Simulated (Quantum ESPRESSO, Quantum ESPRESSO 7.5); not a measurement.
## Thickness dependence of 1T-HfTe2

Wanted: polarisability and band edges of 1T-HfTe2, layer by layer.

Method: plane-wave DFT, PBE, GBRV ultrasoft pseudopotentials (geometry by pw.x at PBE-D3(BJ), GBRV ultrasoft), in Quantum ESPRESSO 7.5.

## (1) Set-up

The cell holds 3 atoms: 2 Te and 1 Hf. Cell: a = 3.970 Å, b = 3.970 Å, c = 20.793 Å, α = 90.0°, β = 90.0°, γ = 120.0°. It derives from HfTe2. Vacuum lies along c.

## (2) Relaxing cell and ions, 1 layer

Cell and atoms are relaxed with a D3(BJ) correction; only the in-plane cell moves (cell_dofree = 2Dxy), and the cutoff is raised for the stress.

File n1.relax.in:

```
&control
  prefix = 'n1.relax'
  outdir = './out'
  pseudo_dir = './pseudo'
  nstep = 50
  forc_conv_thr = 0.0004
  calculation = 'vc-relax'
  etot_conv_thr = 1e-06
/
&system
  ibrav = 0
  nat = 3
  ntyp = 2
  ecutwfc = 50
  ecutrho = 250
  vdw_corr = 'grimme-d3'
  dftd3_version = 4
  occupations = 'smearing'
  smearing = 'fd'
  degauss = 0.004
/
&electrons
  conv_thr = 1e-09
  mixing_beta = 0.4
  electron_maxstep = 120
  mixing_mode = 'plain'
/
&ions
/
&cell
  cell_dofree = '2Dxy'
  press_conv_thr = 0.3
/
ATOMIC_SPECIES
  Te  127.6000  te_pbe_v1.uspp.F.UPF
  Hf  178.4900  hf_pbe_v1.uspp.F.UPF
CELL_PARAMETERS angstrom
  3.97000000000000 0.00000000000000 0.00000000000000
  -1.98500000000000 3.43812085302422 0.00000000000000
  0.00000000000000 0.00000000000000 20.79314732994471
ATOMIC_POSITIONS crystal
  Te  0.666666666667 0.333333333333 0.408788523696
  Hf  0.000000000000 0.000000000000 0.500000000000
  Te  0.333333333333 0.666666666667 0.591211476304
K_POINTS automatic
  6 6 1 0 0 0
```

Started as:

```
$ OMP_NUM_THREADS=1 mpirun -n 4 pw.x -nk 2 -in n1.relax.in > n1.relax.out
```

Log:

```text
Program PWSCF v.7.5 starts
[citation notice left out]

     Parallel version (MPI & OpenMP), running on       4 processor cores
     Number of MPI processes:                 4
     Threads/MPI process:                     1

     MPI processes distributed on     1 nodes
[...]
Current dimensions of program PWSCF are:
     Max number of different atomic species (ntypx) = 10
     Max number of k-points (npk) =  40000
     Max angular momentum in pseudopotentials (lmaxx) =  4
     Message from routine setup:
     using ibrav=0 with symmetry is DISCOURAGED, use correct ibrav instead

     K-points division:     npool     =       2
     R & G space division:  proc/nbgrp/npool/nimage =       2
     Subspace diagonalization in iterative solution of the eigenvalue problem:
     a serial algorithm will be used

     Parallelization info
     --------------------
     sticks:   dense  smooth     PW     G-vecs:    dense   smooth      PW
     Min         477     384    111                63855    45698    7133
     Max         478     385    112                63884    45715    7140
     Sum         955     769    223               127739    91413   14273

     Using Slab Decomposition

     bravais-lattice index     =            0
     lattice parameter (alat)  =       7.5022  a.u.
     unit-cell volume          =    1915.2633 (a.u.)^3
     number of atoms/cell      =            3
     number of atomic types    =            2
     number of electrons       =        24.00
     number of Kohn-Sham states=           16
     kinetic-energy cutoff     =      50.0000  Ry
     charge density cutoff     =     250.0000  Ry
     scf convergence threshold =      1.0E-09
     mixing beta               =       0.4000
     number of iterations used =            8  plain     mixing
     energy convergence thresh.=      1.0E-06
     force convergence thresh. =      4.0E-04
     press convergence thresh. =      3.0E-01
     Exchange-correlation= SLA  PW   PBE  PBE
                           (   1   4   3   4   0   0   0)
     nstep                     =           50

     celldm(1)=   7.502213  celldm(2)=   0.000000  celldm(3)=   0.000000
     celldm(4)=   0.000000  celldm(5)=   0.000000  celldm(6)=   0.000000

     crystal axes: (cart. coord. in units of alat)
               a(1) = (   1.000000   0.000000   0.000000 )
               a(2) = (  -0.500000   0.866025   0.000000 )
               a(3) = (   0.000000   0.000000   5.237569 )

     reciprocal axes: (cart. coord. in units 2 pi/alat)
               b(1) = (  1.000000  0.577350 -0.000000 )
               b(2) = (  0.000000  1.154701  0.000000 )
               b(3) = (  0.000000 -0.000000  0.190928 )

     PseudoPot. # 1 for Te read from file:
     ./pseudo/te_pbe_v1.uspp.F.UPF
     Pseudo is Ultrasoft + core correction, Zval =  6.0
     Generated by new atomic code, or converted to UPF format
     Using radial grid of  891 points,  5 beta functions with:
                l(1) =   0
                l(2) =   0
                l(3) =   1
                l(4) =   1
                l(5) =   2
     Q(r) pseudized with  6 coefficients,  rinner =    1.800   1.800   1.800
                                                       1.800   1.800

     PseudoPot. # 2 for Hf read from file:
     ./pseudo/hf_pbe_v1.uspp.F.UPF
     Pseudo is Ultrasoft + core correction, Zval = 12.0
     Generated by new atomic code, or converted to UPF format
     Using radial grid of  921 points,  8 beta functions with:
                l(1) =   0
                l(2) =   0
                l(3) =   0
                l(4) =   1
                l(5) =   1
                l(6) =   2
                l(7) =   2
                l(8) =   3
     Q(r) pseudized with  6 coefficients,  rinner =    1.200   1.200   1.200
                                                       1.200   1.200   1.200
                                                       1.200

     atomic species   valence    mass     pseudopotential
     Te                6.00   127.60000     Te( 1.00)
     Hf               12.00   178.49000     Hf( 1.00)

     12 Sym. Ops., with inversion, found

   Cartesian axes

     site n.     atom                  positions (alat units)
         1        Te     tau(   1) = (   0.5000000   0.2886751   2.1410579  )
         2        Hf     tau(   2) = (   0.0000000   0.0000000   2.6187843  )
         3        Te     tau(   3) = (  -0.0000000   0.5773503   3.0965107  )

     --------------------------------------------
     DFT-D3 Dispersion Correction (3-body terms):
     --------------------------------------------
       Reference C6 values for interpolation:

         atom   Coordination number   C6
         Te         0.000           851.07
         Te         0.981           850.20
         Te         1.964           837.16
         Hf         0.000          2882.48
         Hf         1.925          1560.77
         Hf         3.884           841.95

       Values used:

         atom   Coordination number  R0_AB[au]  C6      C8
         Te         3.233            3.676    837.16  84978.06
         Hf         6.975            4.011    841.95 170130.07
         Te         3.233            3.676    837.16  84978.06

         Molecular C6 ( Ry / a.u.^6 ) =      7547.11

     number of k points=     7  Fermi-Dirac smearing, width (Ry)=  0.0040
                       cart. coord. in units 2pi/alat
        k(    1) = (   0.0000000   0.0000000   0.0000000), wk =   0.0555556
        k(    2) = (   0.0000000   0.1924501   0.0000000), wk =   0.3333333
        k(    3) = (   0.0000000   0.3849002   0.0000000), wk =   0.3333333
        k(    4) = (   0.0000000  -0.5773503   0.0000000), wk =   0.1666667
        k(    5) = (   0.1666667   0.2886751   0.0000000), wk =   0.3333333
        k(    6) = (   0.1666667   0.4811252   0.0000000), wk =   0.6666667
        k(    7) = (   0.3333333   0.5773503   0.0000000), wk =   0.1111111

     Dense  grid:   127739 G-vectors     FFT dimensions: (  40,  40, 200)

     Smooth grid:    91413 G-vectors     FFT dimensions: (  36,  36, 180)

     Estimated max dynamical RAM per process >     260.60 MB

     Estimated total dynamical RAM >    1011.21 MB

     Check: negative core charge=   -0.000004

     Initial potential from superposition of free atoms

     starting charge      21.9996, renormalised to      24.0000

     negative rho (up, down):  1.178E-01 0.000E+00
     Starting wfcs are   21 randomized atomic wfcs

     total cpu time spent up to now is        1.4 secs

     per-process dynamical memory:    68.6 Mb

     Self-consistent Calculation

[...]
negative rho (up, down):  1.152E-01 0.000E+00

[...]
End of self-consistent calculation

[...]
the Fermi energy is    -0.6490 ev

!    total energy              =    -212.20601291 Ry
     estimated scf accuracy    <          6.2E-10 Ry
     smearing contrib. (-TS)   =      -0.00071122 Ry
     internal energy E=F+TS    =    -212.20530169 Ry

     The total energy is F=E-TS. E is the sum of the following terms:
     one-electron contribution =    -599.67117183 Ry
     hartree contribution      =     299.70007468 Ry
     xc contribution           =    -104.51975429 Ry
     ewald contribution        =     192.34937838 Ry
     DFT-D3 Dispersion         =      -0.06382863 Ry

     convergence has been achieved in   8 iterations

     negative rho (up, down):  1.152E-01 0.000E+00

     Forces acting on atoms (cartesian axes, Ry/au):

     atom    1 type  1   force =    -0.00000000   -0.00000000    0.02623102
     atom    2 type  2   force =    -0.00000000    0.00000000    0.00000000
     atom    3 type  1   force =     0.00000000   -0.00000000   -0.02623102

     Total force =     0.037096     Total SCF correction =     0.000005

     Computing stress (Cartesian axis) and pressure

     negative rho (up, down):  1.152E-01 0.000E+00
          total   stress  (Ry/bohr**3)                   (kbar)     P=      -10.14
  -0.00005608   0.00000000  -0.00000000           -8.25        0.00       -0.00
   0.00000000  -0.00005608  -0.00000000            0.00       -8.25       -0.00
  -0.00000000  -0.00000000  -0.00009463           -0.00       -0.00      -13.92

     Energy error            =      3.6E-03 Ry
     Gradient error          =      2.6E-02 Ry/Bohr
     Cell gradient error     =      8.2E+00 kbar

     number of scf cycles    =   3
     number of bfgs steps    =   2

     enthalpy           old  =    -212.2023894866 Ry
     enthalpy           new  =    -212.2060129060 Ry

     CASE: enthalpy          _new < enthalpy          _old

     new trust radius        =       0.0724089970 bohr
     new conv_thr            =       0.0000000007 Ry

     new unit-cell volume =   1882.49649 a.u.^3 (   278.95720 Ang^3 )
     density =      2.58161 g/cm^3

CELL_PARAMETERS (angstrom)
   3.935893659  -0.000000000   0.000000000
  -1.967946829   3.408583895   0.000000000
   0.000000000   0.000000000  20.793147330

ATOMIC_POSITIONS (crystal)
Te               0.6666666667        0.3333333333        0.4129766595
Hf              -0.0000000000        0.0000000000        0.5000000000
Te               0.3333333333        0.6666666667        0.5870233405

[...]
NEW-OLD atomic charge density approx. for the potential
     New effective cutoffs (rho, wfc):  253.89   50.86

     Check: negative core charge=   -0.000003

     negative rho (up, down):  1.153E-01 0.000E+00

     total cpu time spent up to now is       56.2 secs

     per-process dynamical memory:    80.7 Mb

[...]
!    total energy              =    -212.20932053 Ry
[...]
Total force =     0.015566     Total SCF correction =     0.000052
[...]
number of bfgs steps    =   3
[...]
new trust radius        =       0.0531757321 bohr
[...]
!    total energy              =    -212.20999528 Ry
[...]
Total force =     0.001412     Total SCF correction =     0.000015
[...]
number of bfgs steps    =   4
[...]
new trust radius        =       0.0039219804 bohr
[...]
!    total energy              =    -212.20999934 Ry
[...]
Total force =     0.000168     Total SCF correction =     0.000007
[...]
number of bfgs steps    =   5
[...]
new trust radius        =       0.0002994703 bohr
[...]
!    total energy              =    -212.20999955 Ry
[...]
Total force =     0.000154     Total SCF correction =     0.000001
[...]
Self-consistent Calculation

     iteration #  1     ecut=    50.00 Ry     beta= 0.40
     Davidson diagonalization with overlap
     c_bands:  1 eigenvalues not converged
     ethr =  1.00E-06,  avg # of iterations = 18.3

     negative rho (up, down):  1.140E-01 0.000E+00

     total cpu time spent up to now is      127.9 secs

     total energy              =    -212.11855748 Ry
     estimated scf accuracy    <       1.19518358 Ry

[...]
iteration # 16     ecut=    50.00 Ry     beta= 0.40
[...]
negative rho (up, down):  1.153E-01 0.000E+00

[...]
End of self-consistent calculation

          k = 0.0000 0.0000 0.0000 ( 11267 PWs)   bands (ev):

   -63.4679 -32.0675 -32.0627 -32.0627 -12.5918 -11.6063  -5.1389  -2.5528
    -2.5528  -2.0909  -0.1525  -0.1525   0.4046   0.4164   0.4164   3.0527

          k = 0.0000 0.1947 0.0000 ( 11201 PWs)   bands (ev):

   -63.4674 -32.0817 -32.0672 -32.0636 -12.3079 -11.5000  -4.8076  -3.4345
    -2.4932  -2.1768  -1.6346  -1.0306   0.1387   1.2032   1.2783   2.6502

          k = 0.0000 0.3893 0.0000 ( 11172 PWs)   bands (ev):

   -63.4665 -32.1193 -32.0760 -32.0556 -11.6371 -11.2525  -4.7949  -4.1102
    -3.5785  -2.5882  -2.0910  -1.5243  -0.4354   1.7970   1.8348   3.2247

          k =-0.0000-0.5840 0.0000 ( 11154 PWs)   bands (ev):

   -63.4660 -32.1380 -32.0804 -32.0516 -11.2846 -11.0310  -5.6393  -4.3167
    -3.2132  -2.7388  -2.4499  -1.5737  -0.6057   2.0294   2.1110   2.8765

          k = 0.1686 0.2920 0.0000 ( 11169 PWs)   bands (ev):

   -63.4667 -32.1063 -32.0775 -32.0576 -11.8187 -11.3263  -4.3768  -3.9889
    -3.4630  -2.6146  -2.3257  -1.6913   0.4931   0.9560   1.9799   2.6042

          k = 0.1686 0.4866 0.0000 ( 11177 PWs)   bands (ev):

   -63.4660 -32.1283 -32.0902 -32.0517 -11.2451 -11.0927  -5.1635  -4.2508
    -3.2190  -3.0735  -2.8344  -2.3789   0.4169   1.5824   2.0673   2.7747

[...]
the Fermi energy is    -0.5923 ev

!    total energy              =    -212.21007943 Ry
     estimated scf accuracy    <          6.6E-13 Ry
     smearing contrib. (-TS)   =      -0.00073840 Ry
     internal energy E=F+TS    =    -212.20934103 Ry

     The total energy is F=E-TS. E is the sum of the following terms:
     one-electron contribution =    -616.38137987 Ry
     hartree contribution      =     308.13589005 Ry
     xc contribution           =    -104.61328979 Ry
     ewald contribution        =     200.71515855 Ry
     DFT-D3 Dispersion         =      -0.06571997 Ry

     convergence has been achieved in  16 iterations

     negative rho (up, down):  1.153E-01 0.000E+00

     Forces acting on atoms (cartesian axes, Ry/au):

     atom    1 type  1   force =     0.00000000    0.00000000   -0.00010954
     atom    2 type  2   force =     0.00000000    0.00000000    0.00000000
     atom    3 type  1   force =     0.00000000    0.00000000    0.00010954

     Total force =     0.000155     Total SCF correction =     0.000002

     Computing stress (Cartesian axis) and pressure

     negative rho (up, down):  1.153E-01 0.000E+00
          total   stress  (Ry/bohr**3)                   (kbar)     P=        0.02
  -0.00000099  -0.00000000   0.00000000           -0.15       -0.00        0.00
   0.00000000  -0.00000099   0.00000000            0.00       -0.15        0.00
  -0.00000000  -0.00000000   0.00000242           -0.00       -0.00        0.36

[...]
=------------------------------------------------------------------------------=
   JOB DONE.
=------------------------------------------------------------------------------=
```

Run time: 2.6 min. Hardware: 4 MPI ranks of Arm Neoverse V1, shared host; peak memory 1.2 GiB.

Relaxation path:

| step | energy less that of the first step (eV) | largest force (eV/Å) | volume (Å³) |
| --- | --- | --- | --- |
| 1 | 0.0000 | 1.1283 | 283.81 |
| 2 | -0.0572 | 0.9182 | 282.54 |
| 3 | -0.1065 | 0.6744 | 281.12 |
| 4 | -0.1515 | 0.2830 | 278.96 |
| 5 | -0.1607 | 0.0257 | 277.34 |
| 6 | -0.1607 | 0.0030 | 277.44 |
| 7 | -0.1607 | 0.0028 | 277.42 |
| 8 | -0.1618 | 0.0028 | 277.42 |

| cell as run | before | after | change |
| --- | --- | --- | --- |
| a (Å) | 3.970 | 3.925 | -1.1 % |
| b (Å) | 3.970 | 3.925 | -1.1 % |

The atoms that moved most (Å, along periodic axes as changes of fractional coordinates times the final cell, across vacuum about the mean position):

| atom | dx | dy | dz | length |
| --- | --- | --- | --- | --- |
| Te1 | 0.000 | 0.000 | 0.113 | 0.113 |
| Te3 | 0.000 | 0.000 | -0.113 | 0.113 |

Final coordinates:

```cif
data_structure
_symmetry_space_group_name_H-M 'P 1'
_symmetry_Int_Tables_number 1
_cell_length_a 3.9250
_cell_length_b 3.9250
_cell_length_c 20.7931
_cell_angle_alpha 90.000
_cell_angle_beta 90.000
_cell_angle_gamma 120.000
_cell_volume 277.42
loop_
_atom_site_label
_atom_site_type_symbol
_atom_site_fract_x
_atom_site_fract_y
_atom_site_fract_z
_atom_site_occupancy
Te1 Te 0.66667 0.33333 0.41423 1
Hf2 Hf 0.00000 0.00000 0.50000 1
Te3 Te 0.33333 0.66667 0.58577 1
```

 The last row is no step: it is a fresh SCF in the final cell with a new plane-wave basis, -1 meV from the row before.

This step gave:

| Quantity | Value |
| --- | --- |
| free energy | -2887.2652 eV |
| energy at zero smearing | -2887.2602 eV |
| Fermi energy | -0.5923 eV |

(Part 1 of 7 ends here.)

[Logs are printed without paths, hosts, clocks, repeated set-up lines and the standing remarks that a program may print on its own settings, such as how far it seeks lower states.]

[Hosts, paths, dates, database ids (printed as entryN), source tags and the programs' standing remarks are cut or masked in the printed files.]

[Maps of the electrostatic potential energy from the unnamed code leave out the sawtooth potential of an applied field or a dipole correction, so their vacuum need not be flat; planar profiles and work functions include it.]
